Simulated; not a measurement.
## YSb (model cell, started as CsCl type): following an unstable mode

Which phase does YSb (model cell, started as CsCl type) fall into along its unstable mode, and how much energy does it gain?

Program: an electronic-structure code. Level of theory: DFT PBE, scalar-relativistic, plane waves, PAW. Results are calculated unless marked as measured.

The structure was built from a prototype and need not be the compound's stable phase.

### Step 1. Set-up

Symmetry: Pm-3m, No. 221, cubic system. Conventional cell: a = 3.802 Å, b = 3.802 Å, c = 3.802 Å, α = 90.00°, β = 90.00°, γ = 90.00°. Y has 8 Sb at 3.29 Å nearest. Sb has 8 Y at 3.29 Å nearest. Farther neighbours are not listed.

### Step 2. Response at finite wavevector

The cell comes from relaxations at this level that are not shown. Stability and thermal properties need the whole zone. Linear response on a 4×4×4 q mesh gives force constants as far as a supercell of that size would.

input.yaml

```yaml
crystal:
  lattice:
    - [3.8018318259, 0.0, 0.0]
    - [0.0, 3.8018318259, 0.0]
    - [0.0, 0.0, 3.8018318259]
  atoms:
    - { symbol: "Y", position: [0.0, 0.0, 0.0] }
    - { symbol: Sb, position: [0.5, 0.5, 0.5] }
kpoints:
  mp_grid: { grid: [12, 12, 12] }
hamiltonian:
  xc: pbe
scf:
  occupations: { method: methfessel_paxton, width: 0.2 }
output:
  eigenvalues: true
phonons:
  method: dfpt
  qmesh: [4, 4, 4]
  temperatures: { t_max: 1000, t_step: 50 }
  qpath:
    path:
      - [[0.0, 0.0, 0.0], [0.0, 0.5, 0.0], [0.5, 0.5, 0.0], [0.0, 0.0, 0.0], [0.5, 0.5, 0.5], [0.0, 0.5, 0.0]]
      - [[0.5, 0.5, 0.5], [0.5, 0.5, 0.0]]
    npoints: 10
```

On the command line:

```console
$ dft run input.yaml --threads 4 --pin off --max-ram 7168MiB --backend cpu --events-out ev --progress --plain --runs-dir out
```

Numbers of over 12 decimals in the logs are rounded to 6 here.

Output:

```text
Engine: dft, aarch64-unknown-linux-gnu
Pseudopotentials: kind: paw
Pseudopotential: Y, paw, valence charge 11, recommended cutoff 420 eV (normal), Y.paw
Pseudopotential: Sb, paw, valence charge 15, recommended cutoff 420 eV (normal), Sb.paw
Functional definition: PBE
  parameter kappa = 0.804
  parameter beta = 0.066725
  exchange = pbe_x(kappa = kappa, mu = beta*pi^2/3)
  correlation = pbe_c(beta = beta)
Crystal: 2 atoms, lattice volume = 54.951 Å³
Basis set: ecut = 420 eV, 1045 PW (Γ), exchange–correlation on 54×54×54 points (8 copies of the dense FFT grid, shifted against one another)
Bands: 17, of which v1, the nominal top of the filled ones, is band 13 counted from 1 (12 counted from 0)
Symmetry: 48 space group operations
k-points: 84 of 1728
Non-local potential: Y, projectors of the file, l = 0: 3, l = 1: 2, l = 2: 2, l = 3: 1
Non-local potential: Sb, projectors of the file, l = 0: 2, l = 1: 2, l = 2: 2, l = 3: 2
PAW form: soft (Blöchl's): semilocal exchange-correlation on the pseudo side does not see the compensation charge
PAW one-centre angular grid: Y, 590 points (default); XC on 64 Gauss nodes
PAW one-centre angular grid: Sb, 590 points (default); XC on 64 Gauss nodes
Initial density: superposition of atomic densities (neutral atoms: chi_scale 0, normalization atom), corrected by the library's trained network
Initial wavefunctions: pseudopotential atomic-orbital guess
Functional: x = pbe(κ = 0.804, μ = 0.219515), c = pbe(β = 0.066725)
SCF iter   1: F=—  HF=-10334.828415 eV  |F-HF|=—  |Δ(HF+E_count)|=         —  Δρ=5.73e-3  dr2=3.91e-2  ethr=1.77e-3  ⟨swp⟩=5.2  Hψ=6718  notcnv=0
preconditioner: auto → Kerker (q_TF=auto, 2.408 Å⁻¹)  [metal: Δε(μ)=0.016 eV  Ē_g=6.259 eV  σ=0.200 eV  W_gap=0.07  n_scr=18 (ndim 8)  ℏωp=14.2 eV  f_vac=0.000  D(μ)=1.54/eV (n_scr^D=6)]
SCF iter   2: F=—  HF=-10334.821481 eV  |F-HF|=—  |Δ(HF+E_count)|=   6.93e-3  S|Δr|=    0.00e0  Δρ=3.01e-3  dr2=9.62e-3  ethr=1.51e-4  ⟨swp⟩=1.0  Hψ=2103  notcnv=0
SCF iter   3: F=—  HF=-10334.819992 eV  |F-HF|=—  |Δ(HF+E_count)|=   1.49e-3  S|Δr|=    0.00e0  Δρ=6.84e-4  dr2=2.71e-4  ethr=3.70e-5  ⟨swp⟩=2.0  Hψ=1691  notcnv=0
SCF iter   4: F=—  HF=-10334.820002 eV  |F-HF|=—  |Δ(HF+E_count)|=   1.02e-5  S|Δr|=    0.00e0  Δρ=2.50e-4  dr2=2.71e-5  ethr=1.04e-6  ⟨swp⟩=2.9  Hψ=2307  notcnv=0
SCF iter   5: F=—  HF=-10334.820016 eV  |F-HF|=—  |Δ(HF+E_count)|=   1.40e-5  S|Δr|=    0.00e0  Δρ=5.36e-5  dr2=1.53e-6  ethr=1.04e-7  ⟨swp⟩=2.4  Hψ=2219  notcnv=0
SCF iter   6: F=—  HF=-10334.820017 eV  |F-HF|=—  |Δ(HF+E_count)|=   9.42e-7  S|Δr|=    0.00e0  Δρ=8.77e-6  dr2=2.98e-8  ethr=5.90e-9  ⟨swp⟩=2.2  Hψ=1895  notcnv=0
SCF iter   7: F=—  HF=-10334.820017 eV  |F-HF|=—  |Δ(HF+E_count)|=   2.74e-8  S|Δr|=    0.00e0  Δρ=2.09e-6  dr2=1.60e-9  ethr=1.15e-10  ⟨swp⟩=2.4  Hψ=2481  notcnv=0
SCF iter   8: F=—  HF=-10334.820017 eV  |F-HF|=—  |Δ(HF+E_count)|=  3.60e-10  S|Δr|=    0.00e0  Δρ=3.21e-7  dr2=4.09e-11  ethr=6.14e-12  ⟨swp⟩=2.0  Hψ=2446  notcnv=0
SCF iter   9: F=-10334.820017 eV  HF=-10334.820017 eV  |F-HF|=0.00e0  |Δ(HF+E_count)|=  2.00e-11  S|Δr|=    0.00e0  Δρ=3.94e-8  dr2=5.35e-13  ethr=1.00e-12  ⟨swp⟩=5.4  Hψ=5708  notcnv=0
SCF 1 converged in 9 iterations: F = -10334.820017 eV  dr2 = 5.35e-13
  greatest PAW one-centre occupation: 0.995 electrons in one spin orbital (limit 2), on the Sb atom at site 1 (counted from 0), in its partial waves of l = 2
Initial density: read from a saved state, or passed on in memory by an earlier SCF of this step, an earlier step, the calling program or the single point that the run made first
iter 1 solved again at ethr=2.05e-7 eV; its pass at ethr=3.10e-3 eV (dr2=5.33e-5 eV) is discarded
SCF iter   1: F=—  HF=-10334.820016 eV  |F-HF|=—  |Δ(HF+E_count)|=         —  Δρ=1.09e-6  dr2=2.71e-10  ethr=2.05e-7  ⟨swp⟩=3.2  Hψ=10673  notcnv=0
eigensolver tolerance schedule: the retry pair's looser diagonalisation over-reported the residual by 196290.92 of it (diagonalisation noise at an unbounded share of the residual, at the tolerance the schedule requests for it); recorded, not acted on — ethr = c·dr2/N_el stays at c = 1.0e-1
preconditioner: auto → Kerker (q_TF=auto, 2.408 Å⁻¹)  [metal: Δε(μ)=0.009 eV  Ē_g=6.164 eV  σ=0.200 eV  W_gap=0.04  n_scr=18 (ndim 8)  ℏωp=14.2 eV  f_vac=0.000  D(μ)=1.76/eV (n_scr^D=18)]
SCF iter   2: F=—  HF=-10334.820017 eV  |F-HF|=—  |Δ(HF+E_count)|=   9.68e-7  S|Δr|=    0.00e0  Δρ=6.25e-7  dr2=9.79e-11  ethr=1.04e-12  ⟨swp⟩=3.7  Hψ=3809  notcnv=0
SCF iter   3: F=—  HF=-10334.820017 eV  |F-HF|=—  |Δ(HF+E_count)|=  4.37e-11  S|Δr|=    0.00e0  Δρ=3.93e-7  dr2=3.75e-11  ethr=1.00e-12  ⟨swp⟩=1.0  Hψ=1428  notcnv=0
SCF iter   4: F=—  HF=-10334.820017 eV  |F-HF|=—  |Δ(HF+E_count)|=  1.82e-11  S|Δr|=    0.00e0  Δρ=2.11e-7  dr2=1.05e-11  ethr=1.00e-12  ⟨swp⟩=1.0  Hψ=1428  notcnv=0
SCF iter   5: F=-10334.820017 eV  HF=-10334.820017 eV  |F-HF|=5.46e-12  |Δ(HF+E_count)|=  1.82e-12  S|Δr|=    0.00e0  Δρ=1.17e-7  dr2=3.13e-12  ethr=1.00e-12  ⟨swp⟩=2.4  Hψ=3078  notcnv=0
SCF 2 converged in 5 iterations: F = -10334.820017 eV  dr2 = 3.13e-12
phonons: the bands overlap, so this run is a metal and interpolates without the dipole-dipole term. If the crystal is really an insulator or semiconductor, its LO-TO splitting is missing
NSCF: frozen V_eff on 84 k-points
NSCF: frozen V_eff on 196 k-points
DFPT response loops at q = (0, 0, 0) (fractional): preconditioner auto → Kerker (q_TF=auto, 2.408 Å⁻¹) (partly filled bands, converged f_vac=0.000); β = 1.00, the filter's whole step (`scf.mixing.beta` (0.50) is not read by the response loops under this deck's `scf.mixing.preconditioner`; to damp them name `kerker` or `kerker_dos`, under which they read `scf.mixing.beta`, and type it under 1.00, their step now; both keys bind the ground state too); Broyden in place of MSR1
NSCF: frozen V_eff on 1176 k-points
DFPT response loops at q = (0, 0, 0.25) (fractional): mixed as the last ones told, above
NSCF: frozen V_eff on 686 k-points
DFPT response loops at q = (0, 0, -0.5) (fractional): mixed as the last ones told, above
NSCF: frozen V_eff on 2016 k-points
DFPT response loops at q = (0, 0.25, 0.25) (fractional): mixed as the last ones told, above
NSCF: frozen V_eff on 1176 k-points
DFPT response loops at q = (0, 0.25, -0.5) (fractional): mixed as the last ones told, above
NSCF: frozen V_eff on 686 k-points
DFPT response loops at q = (0, -0.5, -0.5) (fractional): mixed as the last ones told, above
NSCF: frozen V_eff on 1872 k-points
DFPT response loops at q = (0.25, 0.25, 0.25) (fractional): mixed as the last ones told, above
NSCF: frozen V_eff on 2016 k-points
DFPT response loops at q = (0.25, 0.25, -0.5) (fractional): mixed as the last ones told, above
NSCF: frozen V_eff on 1176 k-points
DFPT response loops at q = (0.25, -0.5, -0.5) (fractional): mixed as the last ones told, above
NSCF: frozen V_eff on 392 k-points
DFPT response loops at q = (-0.5, -0.5, -0.5) (fractional): mixed as the last ones told, above
SCF converged after 9 iterations
Stability not checked: this state was not tested for a lower state beside it, because cold or Methfessel-Paxton smearing, or corrected tetrahedra, fill the levels in a way that the test cannot read (fill_not_monotonic; see scf.lower_state_search)
Free energy (F): -10334.820017 eV
Harris-Foulkes:  -10334.820017 eV  (|F-HF|=0.00e0)
Internal energy: -10334.821375 eV  (E = F + TS)
E sigma→0 (E₀):  -10334.820357 eV
Entropy (-TS):   0.001358 eV (0.679 meV/atom)
Fermi energy:    11.540290 eV
--- Per-component energies (eV) ---
  E_band       = -240.008474
  E_kinetic    = 513.336474
  E_local      = -2052.490123  (includes V_loc(G=0)·N_el)
  E_nonlocal   = 412.785008
  E_hartree    = 866.521026
  E_xc         = -312.756021
  E_vxc        = -296.750957  (∫ρ·V_xc dr)
  E_paw        = -7401.920171  (= ΣΔE_a)
  E_vpaw       = -549.930912  (= ΣTr[D̂ρ^β])
  E_aug_tail   = 0.000002  (compensation charges beyond the density's cutoff)
  E_ewald      = -2360.297569
  E_smearing   = 0.001358  (= −TS)
  E_closure    = 0.000000  (closes the sum)
  Σ components = -10334.820017   (vs F -10334.820017, Δ=0.00e0)
--- Band table (eV; the first three rows and the last of 84) ---
  k-point 0: bands = [... 9 lower, 0.9718, 10.8849, 10.8849, 11.8850, 11.8850, 11.8850, 14.5900, 14.5900]
  k-point 1: bands = [... 9 lower, 1.0404, 10.4089, 10.9236, 11.7874, 11.7874, 12.0149, 14.6020, 14.7286]
  k-point 2: bands = [... 9 lower, 1.2391, 9.4045, 11.0345, 11.5517, 11.5517, 12.4160, 14.6354, 15.0992]
  k-point 83: bands = [... 9 lower, 4.0945, 7.7583, 7.7583, 7.7583, 14.3159, 14.3159, 14.3159, 16.0506]
--- Phonons (Γ-DFPT): 2 representative perturbations + reference (Σ response iterations 6) ---
  ASR residual: 1.262e-5 → 0.000e0 eV/Å²; symmetrization residual: 2.291e-5 eV/Å²
  ASR residual per site (eV/Å²): 2.25e-6 1.26e-5
  Γ frequencies (cm⁻¹): 0.00 0.00 0.00 96.28 96.28 96.28
--- Phonons (arbitrary-q DFPT): 10 irreducible q on the 4×4×4 mesh ---
  q = [0.0000, 0.0000, 0.0000] (star 1, of the zone-centre solve; hermiticity 2.62e-5, symmetrization 5.22e-12): -0.00 -0.00 0.00 96.28 96.28 96.28
  q = [0.0000, 0.0000, 0.2500] (star 6, 4 solved perturbations in 1848 linear systems a pass and spin channel, the states on 588 of 1728 k-point pairs; hermiticity 2.91e-5, symmetrization 2.15e-12): -50.06 -50.06 79.77 80.21 80.21 113.45
  q = [0.0000, 0.0000, -0.5000] (star 3, 4 solved perturbations in 1078 linear systems a pass and spin channel, the states on 343 of 1728 k-point pairs; hermiticity 6.15e-14, symmetrization 6.49e-13): -72.88 -72.88 59.19 59.19 113.21 120.21
  q = [0.0000, 0.2500, 0.2500] (star 12, 4 solved perturbations in 3108 linear systems a pass and spin channel, the states on 1008 of 1728 k-point pairs; hermiticity 1.03e-5, symmetrization 4.91e-13): -51.04 56.64 76.34 79.07 92.32 127.84
  q = [0.0000, 0.2500, -0.5000] (star 12, 6 solved perturbations on 588 of 1728 k-point pairs; hermiticity 6.19e-6, symmetrization 1.95e-13): -43.92 53.73 69.68 71.07 118.28 135.95
  q = [0.0000, -0.5000, -0.5000] (star 3, 4 solved perturbations in 1078 linear systems a pass and spin channel, the states on 343 of 1728 k-point pairs; hermiticity 1.08e-5, symmetrization 1.68e-13): -80.13 -45.39 59.05 59.05 141.26 141.26
  q = [0.2500, 0.2500, 0.2500] (star 8, 2 solved perturbations on 936 of 1728 k-point pairs; hermiticity 7.78e-6, symmetrization 3.67e-13): 52.97 52.97 76.42 100.42 112.28 112.28
  q = [0.2500, 0.2500, -0.5000] (star 12, 4 solved perturbations in 3108 linear systems a pass and spin channel, the states on 1008 of 1728 k-point pairs; hermiticity 6.02e-6, symmetrization 4.70e-12): 59.85 67.77 73.49 85.01 119.26 135.73
  q = [0.2500, -0.5000, -0.5000] (star 6, 4 solved perturbations in 1848 linear systems a pass and spin channel, the states on 588 of 1728 k-point pairs; hermiticity 9.31e-6, symmetrization 4.59e-13): 73.07 77.65 77.65 85.33 132.66 132.66
  q = [-0.5000, -0.5000, -0.5000] (star 1, 2 solved perturbations on 196 of 1728 k-point pairs; hermiticity 2.12e-13, symmetrization 7.73e-12): 93.51 93.51 93.51 114.40 114.40 114.40
  sum rule: each row above includes the acoustic sum rule's correction from the zone centre's row sums; it moved no ω² by more than (0.17 cm⁻¹)²
  mesh force constants: q→R imaginary residual 3.19e-18; ASR residual 1.262e-5 → 0.000e0 eV/Å²; symmetrization residual 1.332e-15 eV/Å²
  interpolated dispersion: 62 rows × 6 modes
  density of states and harmonic sums: on the 16×16×16 q-mesh, interpolated from the force constants of a 4×4×4 supercell (no non-analytic term)
  largest difference from the sums on the solved wave vectors: F 8.26e-3 eV, S 1.62e-5 and C_V 4.98e-6 eV/K
  zero-point energy: 0.028259 eV/cell   skipped modes (ω ≤ 0): 148, of them read as no rigid motion or as one in doubt: 145 (8.540e-1 modes/cell left out, lowest -80.13 cm⁻¹)   left out of the sums: 1.42e-1 of the cell's modes: C_V's classical limit lies that fraction below 3 k_B per atom; for a crystal, a wire or a layer, F and S can be off by more, and a phonons.interpolated_qmesh denser along its periods is the remedy for the sampling
```

Run time: 7.2 min. Hardware: 4 threads of Arm Neoverse V1, shared host; peak memory 2.3 GiB.

The column dr2 measures how far the density is from self-consistency, as an energy; F and HF (Harris–Foulkes) agree once it is small.

Numbers from this step:

- volume per atom: 27.48 Å³
- gap on the k-mesh: 0 eV
- sum-rule residual before enforcement: 1.26e-5 eV/Å²
- lowest frequency on the path: -80.13 cm⁻¹
- point group: m-3m
- highest frequency on the path or at a solved wavevector: 141.7 cm⁻¹
- highest optical mode at the zone centre (no LO-TO term): 96.28 cm⁻¹
- lowest optical zone-centre mode: 96.28 cm⁻¹
- lowest mode on the q mesh (acoustic modes at Γ apart): -80.13 cm⁻¹

Frequencies (cm⁻¹) solved at each irreducible wavevector; negative means imaginary. Frequencies by wavevector, by row:

```tsv
q in reciprocal lattice units	star	mode 1	mode 2	mode 3	mode 4	mode 5	mode 6
0 0 0	1	0	0	0	96.3	96.3	96.3
0 0 0.25	6	-50.1	-50.1	79.8	80.2	80.2	113.5
0 0 -0.5	3	-72.9	-72.9	59.2	59.2	113.2	120.2
0 0.25 0.25	12	-51	56.6	76.3	79.1	92.3	127.8
0 0.25 -0.5	12	-43.9	53.7	69.7	71.1	118.3	135.9
0 -0.5 -0.5	3	-80.1	-45.4	59	59	141.3	141.3
0.25 0.25 0.25	8	53	53	76.4	100.4	112.3	112.3
0.25 0.25 -0.5	12	59.9	67.8	73.5	85	119.3	135.7
0.25 -0.5 -0.5	6	73.1	77.7	77.7	85.3	132.7	132.7
-0.5 -0.5 -0.5	1	93.5	93.5	93.5	114.4	114.4	114.4
```

Interpolated from a 4×4×4 q mesh. The phonon branches at the labelled points (cm⁻¹):

```tsv
point	branch 1	branch 2	branch 3	branch 4	branch 5	branch 6
Γ	0	0	0	96	96	96
halfway	-50	-50	80	80	80	114
X	-73	-73	59	59	113	120
halfway	-44	54	70	71	118	136
M	-80	-45	59	59	141	141
halfway	-51	57	76	79	92	128
Γ	0	0	0	96	96	96
halfway	53	53	76	100	112	112
R	94	94	94	114	114	114
halfway	60	68	74	85	119	136
X	-73	-73	59	59	113	120
jump to R	94	94	94	114	114	114
halfway	73	78	78	85	133	133
M	-80	-45	59	59	141	141
```

The phonon branches as a text plot (rows in cm⁻¹):

```
    137 |           *********                      ***       ****
    128 |         ****   *   *             **     *   **   **
    119 |    *******      *   *          ** ****** **** ***
    109 |   *  ***             *     *******    **     *****
    100 |***  *            **   *****   *         *         *
     91 |*** *             ******* **       ********      **
     82 |   *             *  **      ***   **    ******    ***
     72 |    **    ***   * ***         *****      * *  *     **
     63 |      ***** ******** *                    *******     **
     54 |  *       *      *  *          *
     45 |                     **     **              **       *
     35 | *                    **      *
     26 |           *           *   ***
     17 |*                       * **
      8 |                          *
     -2 |                         *                            *
    -11 |*        *              *
    -20 | *              *                            *       *
    -29 |  *                    *
    -39 |           *** *      *                       *        *
    -48 |   *      *   *  *****
    -57 |    *    *      *                             *       *
    -66 |     *  *    *                                 *
    -75 |      ***     **                                *      *
         Γ      X      M          Γ            R        X|R     M
```

Symmetry leaves 10 wavevectors to solve. The lowest mode among them, the acoustic zeros apart, lies at q = (0, -0.5, -0.5) and is imaginary, 80.1i cm⁻¹, so the energy falls along it.

### Step 3. The mode frozen in, largest atomic shift 0 Å

The mode followed lies at q = (0, 0, -0.5) with frequency 72.9i cm⁻¹ and is 2-fold degenerate, one of the unstable modes though not the softest. At small amplitude the distorted cell has space group no. 11 by a symmetry search on the positions. The undistorted cell that holds it gives the zero of energy on the same k mesh.

System of this step: YSb (model cell, started as CsCl type). The structure is cubic, space group Pm-3m (No. 221). The conventional cell has a = 3.802 Å, b = 3.802 Å, c = 3.802 Å, α = 90.00°, β = 90.00°, γ = 90.00°. Nearest to Y lie 8 Sb at 3.29 Å. Sb has 8 Y at 3.29 Å nearest. Farther neighbours are not listed.

input.yaml

```yaml
crystal:
  lattice:
    - [3.8018318259, 0.0, 0.0]
    - [0.0, 3.8018318259, 0.0]
    - [0.0, 0.0, 7.6036636518]
  atoms:
    - { symbol: "Y", position: [0.0, 0.0, 0.0] }
    - { symbol: "Y", position: [0.0, 0.0, 0.5] }
    - { symbol: Sb, position: [0.5, 0.5, 0.25] }
    - { symbol: Sb, position: [0.5, 0.5, 0.75] }
kpoints:
  mp_grid: { grid: [12, 12, 6] }
hamiltonian:
  xc: pbe
scf:
  occupations: { method: methfessel_paxton, width: 0.2 }
output:
  forces: true
  stress: true
  eigenvalues: true
```

Output:

```text
[...]
Crystal: 4 atoms, lattice volume = 109.903 Å³
Basis set: ecut = 420 eV, 2153 PW (Γ), exchange–correlation on 54×54×108 points (8 copies of the dense FFT grid, shifted against one another)
Bands: 32, of which v1, the nominal top of the filled ones, is band 26 counted from 1 (25 counted from 0)
Symmetry: 32 space group operations
[...]
k-points: 112 of 864
[...]
k-point 0: bands = [... 22 lower, 10.8285, 10.8849, 10.8849, 11.6051, 11.8850, 11.8850, 11.8850, 14.5900, ... 2 higher]
  k-point 1: bands = [... 22 lower, 10.8833, 10.8833, 10.9236, 11.5433, 11.7874, 11.7874, 12.0148, 14.6020, ... 2 higher]
  k-point 2: bands = [... 22 lower, 11.0345, 11.0408, 11.0408, 11.3878, 11.5517, 11.5517, 12.4160, 13.9367, ... 2 higher]
  k-point 111: bands = [... 22 lower, 8.0596, 8.0596, 9.7937, 9.7937, 11.9029, 11.9029, 13.6545, 13.6545, ... 2 higher]
[key lines of the parts left out:]
SCF converged after 6 iterations
Free energy (F): -20669.640034 eV
Fermi energy:    11.540274 eV
P = ⅓ Tr σ = 0.0096 GPa (0.096 kbar)
```

The job ended after 5.1 s (4 threads; peak memory 0.59 GiB).

This step gave:

* pressure: 0.009638 GPa
* energy from the undistorted cell: 0 meV/atom

The run ends at a pressure of 0.01 GPa.

### Step 4. The mode frozen in, largest atomic shift 0.22 Å

The atoms are moved along the unstable eigenvector, the largest shift by 0.22 Å, with the cell fixed.

input.yaml, the sections that differ from step 3:

```yaml
crystal:
  lattice:
    - [3.8018318259, 0.0, 0.0]
    - [0.0, 3.8018318259, 0.0]
    - [0.0, 0.0, 7.6036636518]
  atoms:
    - { symbol: "Y", position: [0.0211279026, 0.0538719137, 0.0] }
    - { symbol: "Y", position: [-0.0211279026, -0.0538719137, 0.5] }
    - { symbol: Sb, position: [0.5, 0.5, 0.25] }
    - { symbol: Sb, position: [0.5, 0.5, 0.75] }
# kpoints, hamiltonian, scf, output: as in step 3
```

Output:

```text
[...]
Crystal: 4 atoms, lattice volume = 109.903 Å³
Basis set: ecut = 420 eV, 2153 PW (Γ), exchange–correlation on 54×54×108 points (8 copies of the dense FFT grid, shifted against one another)
Bands: 32, of which v1, the nominal top of the filled ones, is band 26 counted from 1 (25 counted from 0)
Symmetry: 4 space group operations
[...]
k-points: 296 of 864
[...]
k-point 0: bands = [... 22 lower, 10.8962, 10.9271, 10.9716, 11.0163, 11.8177, 11.8789, 12.5364, 14.1626, ... 2 higher]
  k-point 1: bands = [... 22 lower, 10.8044, 10.8421, 10.9809, 11.1144, 11.7154, 12.0836, 12.4050, 14.2372, ... 2 higher]
  k-point 2: bands = [... 22 lower, 10.7752, 10.8974, 10.9786, 11.3856, 11.4734, 12.0924, 12.5440, 13.9455, ... 2 higher]
  k-point 295: bands = [... 22 lower, 8.0630, 8.0630, 9.7265, 9.7265, 11.8981, 11.8981, 13.6977, 13.6977, ... 2 higher]
[key lines of the parts left out:]
SCF converged after 6 iterations
Free energy (F): -20669.675589 eV
Fermi energy:    11.527003 eV
P = ⅓ Tr σ = 0.4206 GPa (4.206 kbar)
```

Wall time 14 s (4 threads); peak memory 0.94 GiB; 54 s of CPU time.

Numbers from this step:

| Property | Result |
| --- | --- |
| pressure | 0.4206 GPa |
| energy from the undistorted cell | -9.087 meV/atom |

The energy, extrapolated to zero smearing, is -9.09 meV/atom against the undistorted cell.

The run ends at a pressure of 0.42 GPa, with forces up to 0.033 eV/Å.

(Continued in part 2 of 3.)

[Logs are printed without paths, hosts, clocks, repeated set-up lines and the standing remarks that a program may print on its own settings, such as how far it seeks lower states.]

[Hosts, paths, dates, database ids (printed as entryN), source tags and the programs' standing remarks are cut or masked in the printed files.]
